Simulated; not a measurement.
## How many bands does the GW gap of Cs2TlCoF6 (Fm-3m) need?

Wanted: a G0W0 gap for Cs2TlCoF6 (Fm-3m) that is converged in bands and cutoff, or an estimate of the limit.

Calculated with an electronic-structure code; G0W0 on PBE, plane waves, PAW; PAW set soft_1.

In doubt: one-shot GW on d or f shells is unsure, so the values of those runs are not to be relied on.

## (1) Starting point

Symmetry: Fm-3m, No. 225, cubic system. The conventional cell has a = 9.183 Å, b = 9.183 Å, c = 9.183 Å, α = 90.00°, β = 90.00°, γ = 90.00°. Nearest to Cs lie 12 F at 3.27 Å. Nearest to Tl lie 6 F at 2.70 Å. Nearest to Co lie 6 F at 1.89 Å. Nearest to F lie 1 Co at 1.89 Å and 1 Tl at 2.70 Å and 4 Cs at 3.27 Å. Farther neighbours and most contacts between anions are not listed.

The cell and positions are those that the Materials Project relaxed with its own functionals (PBE, PBE+U or r2SCAN), kept fixed. Spin-orbit coupling is left out unless a step names it.

## (2) 174 empty bands, screening to 54 eV

Now the one-shot GW correction: screening in the RPA, then the self-energy of the levels asked for. This step takes PAW set soft_1 files.

Contents of input.yaml:

```yaml
crystal:
  lattice:
    - [0.0, 4.5913357458, 4.5913357458]
    - [4.5913357458, 0.0, 4.5913357458]
    - [4.5913357458, 4.5913357458, 0.0]
  atoms:
    - { symbol: Cs, position: [0.25, 0.25, 0.25] }
    - { symbol: Cs, position: [0.75, 0.75, 0.75] }
    - { symbol: Tl, position: [0.5, 0.5, 0.5] }
    - { symbol: Co, position: [0.0, 0.0, 0.0] }
    - { symbol: F, position: [0.206089, 0.206089, 0.793911] }
    - { symbol: F, position: [0.206089, 0.793911, 0.793911] }
    - { symbol: F, position: [0.793911, 0.793911, 0.206089] }
    - { symbol: F, position: [0.206089, 0.793911, 0.206089] }
    - { symbol: F, position: [0.793911, 0.206089, 0.793911] }
    - { symbol: F, position: [0.793911, 0.206089, 0.206089] }
kpoints:
  mp_grid: { grid: [4, 4, 4] }
hamiltonian:
  xc: pbe
  pseudopotentials: { kind: paw, paw: { folder: soft_1 } }
scf:
  occupations: { method: fixed }
gw:
  n_empty_bands: 174
  ecut_chi: 54
  qp_bands: [v3, c3]
  qp_kpoints: band_edges
  screening: { model: contour_deformation }
```

On the command line:

```sh
dft run input.yaml --threads 2 --pin off --max-ram 92160MiB --backend cuda --events-out ev --progress --plain --runs-dir out --devices 1 --max-vram 13GiB
```

Numbers of over 12 decimals in the logs are rounded to 6 here.

What it wrote:

```text
GPUs: using 1 of 1 available (devices: 1).
Engine: dft, x86_64-unknown-linux-gnu
Pseudopotentials: kind: paw
Pseudopotential: Cs, paw, valence charge 9, recommended cutoff 420 eV (normal), soft_1/Cs.paw
Pseudopotential: Tl, paw, valence charge 13, recommended cutoff 420 eV (normal), soft_1/Tl.paw
Pseudopotential: Co, paw, valence charge 17, recommended cutoff 420 eV (normal), soft_1/Co.paw
Pseudopotential: F, paw, valence charge 7, recommended cutoff 420 eV (normal), soft_1/F.paw
Functional definition: PBE
  parameter kappa = 0.804
  parameter beta = 0.066725
  exchange = pbe_x(kappa = kappa, mu = beta*pi^2/3)
  correlation = pbe_c(beta = beta)
device memory: the entry about to start is reckoned to put 2.7 GiB on a device that reports 54.7 GiB free (of which the cap on the GPU budget leaves the run 13.0 GiB)
GPU FFT provider: cuFFT
GPU libraries: cuBLAS 13.8.2, cuFFT 12.4.0, cuSOLVER 12.3.4
Crystal: 10 atoms, lattice volume = 193.574 Å³
Basis set: ecut = 420 eV, 3767 PW (Γ)
Bands: 55, of which v1, the nominal top of the filled ones, is band 45 counted from 1 (44 counted from 0)
Symmetry: 48 space group operations
Space group: Fm-3m (ITA 225), of the structure as read, at distance tolerance 5.8e-5 Å
k-points: 8 of 64
Non-local potential: Cs, projectors of the file, l = 0: 3, l = 1: 2, l = 2: 2, l = 3: 2
Non-local potential: Tl, projectors of the file, l = 0: 2, l = 1: 2, l = 2: 2, l = 3: 1
Non-local potential: Co, projectors of the file, l = 0: 3, l = 1: 2, l = 2: 3, l = 3: 1
Non-local potential: F, projectors of the file, l = 0: 2, l = 1: 2, l = 2: 1
PAW form: soft (Blöchl's): semilocal exchange-correlation on the pseudo side does not see the compensation charge
PAW one-centre angular grid: Cs, 194 points (default); XC on 64 Gauss nodes
PAW one-centre angular grid: Tl, 590 points (default); XC on 64 Gauss nodes
PAW one-centre angular grid: Co, 590 points (default); XC on 64 Gauss nodes
PAW one-centre angular grid: F, 110 points (default); XC on 64 Gauss nodes
Initial density: superposition of atomic densities (chi_scale 0.1, normalization cell, long waves kept (reshape's long-wave potential 0.02 eV rms))
Initial wavefunctions: pseudopotential atomic-orbital guess
GPU buffer pool allocated for 91125 grid points (all kernels)
GPU transforms: local potential and band sums: pruned to the plane-wave sphere, on 45×45×45
Functional: x = pbe(κ = 0.804, μ = 0.219515), c = pbe(β = 0.066725)
SCF iter   1: F=—  HF=-32793.009182 eV  |F-HF|=—  |Δ(HF+E_count)|=         —  Δρ=3.12e-1  dr2=1.51e2  ethr=3.10e-3  ⟨swp⟩=4.9  Hψ=1391  notcnv=0  defer=63
preconditioner: auto → Resta (q_TF=auto, 2.401 Å⁻¹)  ε∞=4.6  [insulator: Δε(μ)=0.039 eV  Ē_g=12.657 eV  n_scr=58 (ndim 8)  ℏωp=24.2 eV  f_vac=0.009  ε∞_Penn≈4.6]
SCF iter   2: F=—  HF=-32826.668339 eV  |F-HF|=—  |Δ(HF+E_count)|=    3.37e1  Δρ=5.55e-1  dr2=6.08e2  ethr=3.10e-3  ⟨swp⟩=4.1  Hψ=1431  notcnv=0  defer=51  recentre
SCF iter   3: F=—  HF=-32772.222438 eV  |F-HF|=—  |Δ(HF+E_count)|=    5.44e1  Δρ=7.81e-2  dr2=1.03e1  ethr=3.10e-3  ⟨swp⟩=3.0  Hψ=1282  notcnv=0  defer=62
SCF iter   4: F=—  HF=-32770.804391 eV  |F-HF|=—  |Δ(HF+E_count)|=    1.42e0  Δρ=3.23e-2  dr2=1.47e0  ethr=3.10e-3  ⟨swp⟩=2.6  Hψ=761  notcnv=0  defer=64
SCF iter   5: F=—  HF=-32770.473758 eV  |F-HF|=—  |Δ(HF+E_count)|=   3.31e-1  Δρ=1.38e-2  dr2=3.28e-1  ethr=1.63e-3  ⟨swp⟩=2.0  Hψ=793  notcnv=0  defer=64
SCF iter   6: F=—  HF=-32770.466159 eV  |F-HF|=—  |Δ(HF+E_count)|=   7.60e-3  Δρ=8.98e-3  dr2=1.55e-1  ethr=3.64e-4  ⟨swp⟩=1.6  Hψ=519  notcnv=0  defer=64
SCF iter   7: F=—  HF=-32770.454107 eV  |F-HF|=—  |Δ(HF+E_count)|=   1.21e-2  Δρ=2.09e-3  dr2=1.12e-2  ethr=1.73e-4  ⟨swp⟩=2.0  Hψ=443  notcnv=0  defer=64
SCF iter   8: F=—  HF=-32770.451774 eV  |F-HF|=—  |Δ(HF+E_count)|=   2.33e-3  Δρ=1.36e-3  dr2=6.09e-3  ethr=1.24e-5  ⟨swp⟩=2.0  Hψ=552  notcnv=0  defer=64
SCF iter   9: F=—  HF=-32770.449863 eV  |F-HF|=—  |Δ(HF+E_count)|=   1.91e-3  Δρ=1.64e-4  dr2=1.49e-4  ethr=6.76e-6  ⟨swp⟩=2.0  Hψ=585  notcnv=0  defer=64
SCF iter  10: F=—  HF=-32770.449842 eV  |F-HF|=—  |Δ(HF+E_count)|=   2.13e-5  Δρ=8.70e-5  dr2=1.99e-5  ethr=1.65e-7  ⟨swp⟩=2.0  Hψ=681  notcnv=0  defer=54
SCF iter  11: F=—  HF=-32770.449845 eV  |F-HF|=—  |Δ(HF+E_count)|=   2.87e-6  Δρ=7.03e-5  dr2=7.23e-6  ethr=2.22e-8  ⟨swp⟩=2.0  Hψ=645  notcnv=0  defer=37
SCF iter  12: F=—  HF=-32770.449844 eV  |F-HF|=—  |Δ(HF+E_count)|=   5.04e-7  Δρ=4.41e-5  dr2=2.68e-6  ethr=8.04e-9  ⟨swp⟩=2.0  Hψ=617  notcnv=0  defer=37
SCF iter  13: F=—  HF=-32770.449844 eV  |F-HF|=—  |Δ(HF+E_count)|=   3.08e-7  Δρ=1.32e-5  dr2=2.58e-7  ethr=2.98e-9  ⟨swp⟩=1.1  Hψ=404  notcnv=0  defer=37
SCF iter  14: F=-32770.449844 eV  HF=-32770.449844 eV  |F-HF|=7.00e-9  |Δ(HF+E_count)|=   9.21e-9  Δρ=2.71e-6  dr2=9.92e-9  ethr=1.11e-10  ⟨swp⟩=9.8  Hψ=1622  notcnv=0
SCF 1 converged in 14 iterations: F = -32770.449844 eV  dr2 = 9.92e-9
  greatest PAW one-centre occupation: 1.000 electrons in one spin orbital (limit 2), on the Co atom at site 3 (counted from 0), in its partial waves of l = 0
device memory: the entry about to start is reckoned to put 3.3 GiB on a device that reports 54.7 GiB free (of which the cap on the GPU budget leaves the run 13.0 GiB)
NSCF: frozen V_eff on 8 k-points
[...]
E_kinetic    = 2024.799541
  E_local      = -10958.239117  (includes V_loc(G=0)·N_el)
  E_nonlocal   = 1317.114571
  E_hartree    = 4612.718051
  E_xc         = -1100.622808
  E_vxc        = -1110.670462  (∫ρ·V_xc dr)
  E_paw        = -23100.538171  (= ΣΔE_a)
  E_vpaw       = -1234.321087  (= ΣTr[D̂ρ^β])
  E_aug_tail   = 0.004027  (compensation charges beyond the density's cutoff)
  E_ewald      = -5565.685939
  E_smearing   = -0.000000  (= −TS)
  E_closure    = 0.000000  (closes the sum)
  Σ components = -32770.449844   (vs F -32770.449844, Δ=0.00e0)
--- Band table (eV; the first three rows and the last of 8) ---
  k-point 0: bands = [... 41 lower, 2.7597, 5.2297, 5.2297, 5.2297, 6.8603, 6.8603, 9.4643, 9.4643, ... 6 higher]
  k-point 1: bands = [... 41 lower, 3.3068, 5.2070, 5.2261, 5.2261, 6.7064, 6.7064, 9.3796, 9.7972, ... 6 higher]
  k-point 2: bands = [... 41 lower, 3.6120, 5.1785, 5.2215, 5.2215, 6.5730, 6.5730, 9.5098, 10.1229, ... 6 higher]
  k-point 7: bands = [... 41 lower, 3.0696, 5.1933, 5.1933, 5.2368, 6.6719, 7.0934, 9.8397, 9.8397, ... 6 higher]
--- G₀W₀: contour deformation, 7 samples at zero and on the imaginary axis and 3 off it, 64 q-points, 174 empty bands' worth ---
  eigenvalues of the whole cell's RPA ε∞ on this k-mesh (on a slab, of 1 + 4πα/V) = 3.0847, 3.0847, 3.0847; static W/v taken at q = 0 is 0.324185
  bands read: the sum over 219 bands ends inside a degenerate multiplet in 2 slots, whose members it reads at an even weight; the widest, k=0: bands 218 to 220 (counted from 1) at 2/3 each
  gw.qp_kpoints: band_edges: 8 of 8 stored k-points solved, in 1 pass; an edge of the gap read off the rows below is read off those points alone
  `?` marks the rows in doubt; gw_qp.tsv's column doubts and the gw_qp event give each row's grounds
    ik  band        ε_KS         Σx   Σc(E_QP)       V_xc       Z   E_QP_lin       E_QP  E_QP is
     0    43      5.2297   -41.9327     8.2046   -32.8017  0.6631     4.2589     4.3034  root
     0    44      5.2297   -41.9327     8.2046   -32.8017  0.6631     4.2589     4.3034  root
     0    45      5.2297   -41.9327     8.2046   -32.8017  0.6631     4.2589     4.3034  root
     0    46      6.8603   -24.2072    -6.1652   -32.6160  0.6765     9.3668     9.1039  root ?
     0    47      6.8603   -24.2072    -6.1652   -32.6160  0.6765     9.3668     9.1039  root ?
     0    48      9.4643    -7.1142    -3.1685   -11.2637  0.8154    10.4663    10.4453  root
     1    43      5.2070   -41.9179     8.2245   -32.7732  0.6616     4.2419     4.2868  root
     1    44      5.2261   -41.9626     8.2186   -32.8191  0.6626     4.2566     4.3012  root
     1    45      5.2261   -41.9626     8.2186   -32.8191  0.6626     4.2566     4.3012  root
     1    46      6.7064   -23.2590    -5.9866   -31.5008  0.6869     9.1821     8.9616  root ?
     1    47      6.7064   -23.2590    -5.9866   -31.5008  0.6869     9.1821     8.9616  root ?
     1    48      9.3796    -7.2481    -3.1949   -11.3866  0.8182    10.3460    10.3232  root
     2    43      5.1785   -41.8371     8.2327   -32.6928  0.6600     4.2218     4.2670  root
     2    44      5.2215   -41.9717     8.2257   -32.8235  0.6621     4.2546     4.2990  root
     2    45      5.2215   -41.9717     8.2257   -32.8235  0.6621     4.2546     4.2990  root
     2    46      6.5730   -22.6502    -5.9009   -30.8026  0.6938     9.0354     8.8245  root ?
     2    47      6.5730   -22.6502    -5.9009   -30.8026  0.6938     9.0354     8.8245  root ?
     2    48      9.5098    -7.8286    -3.1805   -11.9678  0.8128    10.4872    10.4686  root
     3    43      5.1965   -41.9066     8.2332   -32.7540  0.6611     4.2318     4.2771  root
     3    44      5.2305   -42.0262     8.2320   -32.8690  0.6624     4.2609     4.3053  root
     3    45      5.2305   -42.0262     8.2320   -32.8690  0.6624     4.2609     4.3053  root
     3    46      6.7096   -22.6246    -5.7965   -30.6230  0.6924     9.1146     8.9115  root ?
     3    47      6.8652   -24.2559    -6.1723   -32.6731  0.6761     9.3744     9.1101  root ?
     3    48      9.4715    -8.6893    -3.4575   -13.1676  0.7811    10.5306    10.4923  root ?
     4    43      5.1814   -41.8868     8.2447   -32.7278  0.6600     4.2216     4.2670  root
     4    44      5.2176   -42.0249     8.2450   -32.8588  0.6615     4.2519     4.2965  root
     4    45      5.2294   -42.0727     8.2473   -32.9011  0.6620     4.2607     4.3051  root
     4    46      6.7200   -23.4299    -6.0117   -31.7037  0.6854     9.2055     8.9822  root ?
     4    47      6.8722   -23.2806    -5.7758   -31.2184  0.6860     9.2564     9.0342  root ?
     4    48      9.6280    -8.3431    -3.1529   -12.4946  0.8012    10.6309    10.6266  root
     5    43      5.2003   -41.9653     8.2457   -32.8017  0.6608     4.2373     4.2823  root
     5    44      5.2060   -41.9093     8.2231   -32.7682  0.6614     4.2433     4.2879  root
     5    45      5.2255   -42.0247     8.2388   -32.8613  0.6621     4.2564     4.3010  root
     5    46      6.5716   -22.6165    -5.9090   -30.7782  0.6940     9.0355     8.8242  root ?
     5    47      6.8339   -23.4972    -5.9047   -31.6223  0.6838     9.2692     9.0543  root ?
     5    48      9.6608    -8.4465    -3.2882   -12.7811  0.7880    10.6890    10.7072  root
     6    43      5.1621   -41.8639     8.2586   -32.6939  0.6590     4.2045     4.2506  root
     6    44      5.2370   -42.1583     8.2626   -32.9705  0.6619     4.2675     4.3118  root
     6    45      5.2370   -42.1583     8.2626   -32.9705  0.6619     4.2675     4.3118  root
     6    46      6.8695   -24.2958    -6.1795   -32.7215  0.6757     9.3815     9.1158  root ?
     6    47      7.1586   -24.1392    -5.8867   -32.1452  0.6725     9.5266     9.2778  root ?
     6    48      9.5212    -8.4258    -3.0091   -12.3835  0.8105    10.4907    10.4698  root
     7    43      5.1933   -41.9452     8.2496   -32.7790  0.6604     4.2316     4.2768  root
     7    44      5.1933   -41.9452     8.2496   -32.7790  0.6604     4.2316     4.2768  root
     7    45      5.2368   -42.1591     8.2631   -32.9709  0.6619     4.2673     4.3116  root
     7    46      6.6719   -23.1657    -5.9875   -31.4147  0.6881     9.1536     8.9334  root ?
     7    47      7.0934   -24.1739    -5.9307   -32.2481  0.6736     9.4885     9.2369  root ?
     7    48      9.8397    -8.3957    -3.0817   -12.5042  0.8000    10.8590    10.8665  root
[key lines of the parts left out:]
SCF converged after 14 iterations
Free energy (F): -32770.449844 eV
Fermi energy:    5.236983 eV
```

Run time: 11 s. Hardware: 1 × NVIDIA H100 80GB HBM3 (shared by 6 runs) with 2 threads of AMD EPYC 7R13 (Zen 3), shared host; peak memory 1.3 GiB.

The column dr2 measures how far the density is from self-consistency, as an energy; F and HF (Harris–Foulkes) agree once it is small.

This step gave:

* bands summed: 219
* RPA ε∞ on this mesh (eigenvalues): 3.085, 3.085, 3.085
* plane waves in the screening matrix: 169
* q-points in the mesh: 64
* G0W0 gap on the mesh: 4.512 eV
* k of the valence top: 0, -0.5, -0.5
* k of the conduction bottom: 0, 0.25, -0.25
* starting gap on the mesh: 1.335 eV
* Z at the valence top: 0.6619
* Z at the conduction bottom: 0.6940
* least direct G0W0 gap on the computed points: 4.523 eV

The gap on the mesh goes from 1.33 eV to 4.51 eV, a correction of +3.18 eV. The program marks an edge row as in doubt. Between the two edge states, bare exchange in place of the xc potential would open the gap by 17.35 eV, and correlation takes back 14.17 eV.

## (3) 493 empty bands, screening to 108 eV

Bands and screening cutoff are moved together, since each hides the error of the other.

input.yaml: that of step 2 with these lines changed.

```diff
@@ -24,4 +24,4 @@
 gw:
-  n_empty_bands: 174
-  ecut_chi: 54
+  n_empty_bands: 493
+  ecut_chi: 108
   qp_bands: [v3, c3]
```

What it wrote:

```text
GPUs: using 1 of 1 available (devices: 1).
[...]
GPU FFT provider: cuFFT
GPU libraries: cuBLAS 13.8.2, cuFFT 12.4.0, cuSOLVER 12.3.4
Crystal: 10 atoms, lattice volume = 193.574 Å³
Basis set: ecut = 420 eV, 3767 PW (Γ)
Bands: 55, of which v1, the nominal top of the filled ones, is band 45 counted from 1 (44 counted from 0)
Symmetry: 48 space group operations
[...]
k-points: 8 of 64
[...]
GPU buffer pool allocated for 91125 grid points (all kernels)
[...]
SCF iter   1: F=—  HF=-32793.009182 eV  |F-HF|=—  |Δ(HF+E_count)|=         —  Δρ=3.12e-1  dr2=1.51e2  ethr=3.10e-3  ⟨swp⟩=4.9  Hψ=1391  notcnv=0  defer=63
[...]
SCF iter  14: F=-32770.449844 eV  HF=-32770.449844 eV  |F-HF|=7.00e-9  |Δ(HF+E_count)|=   9.21e-9  Δρ=2.71e-6  dr2=9.92e-9  ethr=1.11e-10  ⟨swp⟩=9.8  Hψ=1622  notcnv=0
SCF 1 converged in 14 iterations: F = -32770.449844 eV  dr2 = 9.92e-9
[...]
NSCF: frozen V_eff on 8 k-points
[...]
G₀W₀ screening: q 1/8
[... further progress lines ...]
[...]
SCF converged after 14 iterations
Free energy (F): -32770.449844 eV
[...]
Internal energy: -32770.449844 eV  (E = F + TS)
E sigma→0 (E₀):  -32770.449844 eV
Fermi energy:    5.236983 eV
[...]
--- Band table (eV; the first three rows and the last of 8) ---
  k-point 0: bands = [... 41 lower, 2.7597, 5.2297, 5.2297, 5.2297, 6.8603, 6.8603, 9.4643, 9.4643, ... 6 higher]
  k-point 1: bands = [... 41 lower, 3.3068, 5.2070, 5.2261, 5.2261, 6.7064, 6.7064, 9.3796, 9.7972, ... 6 higher]
[...]
0    47      6.8603   -24.2072    -6.5291   -32.6160  0.6683     8.8796     8.7400  root ?
     0    48      9.4643    -7.1142    -3.3858   -11.2637  0.8140    10.2457    10.2279  root
     1    43      5.2070   -41.9179     8.5616   -32.7732  0.6485     4.6061     4.6239  root
     1    44      5.2261   -41.9626     8.5564   -32.8191  0.6496     4.6213     4.6390  root
     1    45      5.2261   -41.9626     8.5564   -32.8191  0.6496     4.6213     4.6390  root
     1    46      6.7064   -23.2590    -6.3961   -31.5008  0.6787     8.6886     8.5522  root ?
     1    47      6.7064   -23.2590    -6.3961   -31.5008  0.6787     8.6886     8.5522  root ?
     1    48      9.3796    -7.2481    -3.3898   -11.3866  0.8170    10.1430    10.1283  root
[...]
2    46      6.5730   -22.6502    -6.3200   -30.8026  0.6856     8.5345     8.4055  root ?
     2    47      6.5730   -22.6502    -6.3200   -30.8026  0.6856     8.5345     8.4055  root ?
[...]
3    46      6.7096   -22.6246    -6.2012   -30.6230  0.6845     8.6321     8.5067  root ?
     3    47      6.8652   -24.2559    -6.5363   -32.6731  0.6678     8.8866     8.7461  root ?
[...]
6    46      6.8695   -24.2958    -6.5435   -32.7215  0.6674     8.8930     8.7517  root ?
     6    47      7.1586   -24.1392    -6.2268   -32.1452  0.6646     9.0723     8.9378  root ?
[...]
7    43      5.1933   -41.9452     8.5884   -32.7790  0.6473     4.5979     4.6156  root
     7    44      5.1933   -41.9452     8.5884   -32.7790  0.6473     4.5979     4.6156  root
     7    45      5.2368   -42.1591     8.6059   -32.9709  0.6489     4.6371     4.6544  root
     7    46      6.6719   -23.1657    -6.4008   -31.4147  0.6799     8.6556     8.5201  root ?
     7    47      7.0934   -24.1739    -6.2756   -32.2481  0.6657     9.0275     8.8921  root ?
     7    48      9.8397    -8.3957    -3.2760   -12.5042  0.7985    10.6661    10.6722  root
```

It took 20 s on 1 × NVIDIA H100 80GB HBM3 (shared by 6 runs) with 2 threads; peak memory 2 GiB.

This step gave:

| Item | Value |
| --- | --- |
| bands summed | 538 |
| RPA ε∞ on this mesh (eigenvalues) | 3.080, 3.080, 3.080 |
| plane waves in the screening matrix | 531 |
| q-points in the mesh | 64 |
| G0W0 gap on the mesh | 3.750 eV |
| k of the valence top | 0, -0.5, -0.5 |
| k of the conduction bottom | 0, 0.25, -0.25 |
| starting gap on the mesh | 1.335 eV |
| Z at the valence top | 0.6489 |
| Z at the conduction bottom | 0.6858 |
| least direct G0W0 gap on the computed points | 3.764 eV |

Against the run with 4×4×4 mesh, 174 empty bands, screening to 54 eV, PAW set soft_1 files, the gap moves by −0.76 eV.

## (4) 1061 empty bands, screening to 180 eV

input.yaml: that of step 3 with these lines changed.

```diff
@@ -24,4 +24,4 @@
 gw:
-  n_empty_bands: 493
-  ecut_chi: 108
+  n_empty_bands: 1061
+  ecut_chi: 180.0
   qp_bands: [v3, c3]
```

What it wrote:

```text
GPUs: using 1 of 1 available (devices: 1).
[...]
GPU FFT provider: cuFFT
GPU libraries: cuBLAS 13.8.2, cuFFT 12.4.0, cuSOLVER 12.3.4
Crystal: 10 atoms, lattice volume = 193.574 Å³
Basis set: ecut = 420 eV, 3767 PW (Γ)
Bands: 55, of which v1, the nominal top of the filled ones, is band 45 counted from 1 (44 counted from 0)
Symmetry: 48 space group operations
[...]
k-points: 8 of 64
[...]
5    46      6.5716   -22.6165    -6.5546   -30.7782  0.6781     8.2836     8.1786  root ?
[...]
7    45      5.2368   -42.1591     8.5953   -32.9709  0.6367     4.6234     4.6438  root
     7    46      6.6719   -23.1657    -6.6193   -31.4147  0.6724     8.4001     8.3015  root
     7    47      7.0934   -24.1739    -6.4937   -32.2481  0.6591     8.7556     8.6740  root
     7    48      9.8397    -8.3957    -3.3842   -12.5042  0.7993    10.5707    10.5640  root
[key lines of the parts left out:]
SCF converged after 14 iterations
Free energy (F): -32770.449844 eV
Fermi energy:    5.236983 eV
```

It took 73 s on 1 × NVIDIA H100 80GB HBM3 (shared by 6 runs) with 2 threads; peak memory 3.8 GiB.

This step gave:

```
bands summed                                 : 1106
RPA ε∞ on this mesh (eigenvalues)            : 3.066, 3.066, 3.066
plane waves in the screening matrix          : 1067
G0W0 gap on the mesh                         : 3.535 eV
k of the valence top                         : 0, -0.5, -0.5
k of the conduction bottom                   : 0, 0.25, -0.25
starting gap on the mesh                     : 1.335 eV
least direct G0W0 gap on the computed points : 3.549 eV
```

Against the run with 4×4×4 mesh, 493 empty bands, screening to 108 eV, PAW set soft_1 files, the gap moves by −0.22 eV.

(Part 1 of 2 ends here.)

[Paths, hosts, dates, memory and timing lines, banners, echoed tables and standing remarks are left out of the program output.]

[Logs are printed without paths, hosts, clocks, repeated set-up lines and the standing remarks that a program may print on its own settings, such as how far it seeks lower states.]

[Runs of the session that timed out or met a known fault of the program may be left out.]

[Cells called generated may have been cut or substituted from an entry of the Crystallography Open Database or the Materials Project.]

[Hosts, paths, dates, database ids (printed as entryN), source tags and the programs' standing remarks are cut or masked in the printed files.]
